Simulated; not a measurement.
Records of electronic-structure calculations.

```xyz
10
Lattice="4.667 0.000 0.000 0.000 3.300 0.000 0.000 0.000 26.120" Properties=species:S:1:pos:R:3 subject="Simulated STM of Cr monolayer on Nb(110), started ferromagnetic" method="plane-wave DFT, PBE, built-in PAW; Tersoff-Hamann images (and 1 further level or step)" program="unnamed code" settings_of_one_run="cutoff 420 eV, 14×18×1 k-mesh, Fermi-Dirac occupations, smearing width 0.05 eV, collinear spin, surface Cr monolayer on Nb(110), started ferromagnetic, biases (-0.1, -0.5, -1, 0.1, 0.5, 1) V, heights (3, 5) Å, PAW set soft 2, starting moments 0 0 0 0 0 0 0 0 3 3 μB" cost="4 runs, 8.7 min in all on 4 threads of Intel Xeon Platinum 8375C at 2.90GHz (Ice Lake), shared host (the runs of this entry)" notes="In doubt: warnings of the run leave room for a lower electronic state, so energies may not be the lowest and differences between runs may mislead. The run is spin-polarised, with a total moment of 5.51 μB a cell (absolute 7.33). The program’s warnings: look outside group, minimisation memory short and other magnetic order. Windows of 0.1 eV or less hold few states of the mesh, so their images are sensitive to sampling. The in-plane cell was held at the value typed in, not relaxed. Spin-orbit coupling is left out. The program flags that a lower electronic or magnetic state may exist in some of these runs, so differences between them are in doubt." work_function="3.56 eV" filled_states_sample_bias_minus_0p1_v_setpoint_the_mean_density_at_3_a="corrugation 0.10 Å, highest over Cr" filled_states_sample_bias_minus_0p1_v_setpoint_the_mean_density_at_5_a="corrugation 0.012 Å, highest over Cr" filled_states_sample_bias_minus_0p5_v_setpoint_the_mean_density_at_3_a="corrugation 0.11 Å, highest over Cr" filled_states_sample_bias_minus_0p5_v_setpoint_the_mean_density_at_5_a="corrugation 0.012 Å, highest over Cr" filled_states_sample_bias_minus_1_v_setpoint_the_mean_density_at_3_a="corrugation 0.083 Å, highest over Cr" filled_states_sample_bias_minus_1_v_setpoint_the_mean_density_at_5_a="corrugation 0.0082 Å, too flat to name a site" empty_states_sample_bias_plus_0p1_v_setpoint_the_mean_density_at_3_a="corrugation 0.086 Å, highest over Cr" empty_states_sample_bias_plus_0p1_v_setpoint_the_mean_density_at_5_a="corrugation 0.0086 Å, too flat to name a site" empty_states_sample_bias_plus_0p5_v_setpoint_the_mean_density_at_3_a="corrugation 0.0090 Å, too flat to name a site" empty_states_sample_bias_plus_0p5_v_setpoint_the_mean_density_at_5_a="corrugation 0.0026 Å, too flat to name a site" empty_states_sample_bias_plus_1_v_setpoint_the_mean_density_at_3_a="corrugation 0.010 Å, highest over Nb" empty_states_sample_bias_plus_1_v_setpoint_the_mean_density_at_5_a="corrugation 0.0030 Å, too flat to name a site"
Nb    0.000    0.000    8.500
Nb    2.333    1.650    8.500
Nb    0.000    1.650   10.833
Nb    2.333    0.000   10.833
Nb    0.000    0.000   13.180
Nb    2.333    1.650   13.180
Nb    0.000    1.650   15.536
Nb    2.333    0.000   15.536
Cr    0.000    0.000   17.539
Cr    2.333    1.650   17.539
```

[Logs are printed without paths, hosts, clocks, repeated set-up lines and the standing remarks that a program may print on its own settings, such as how far it seeks lower states.]

[Hosts, paths, dates, database ids (printed as entryN), source tags and the programs' standing remarks are cut or masked in the printed files.]
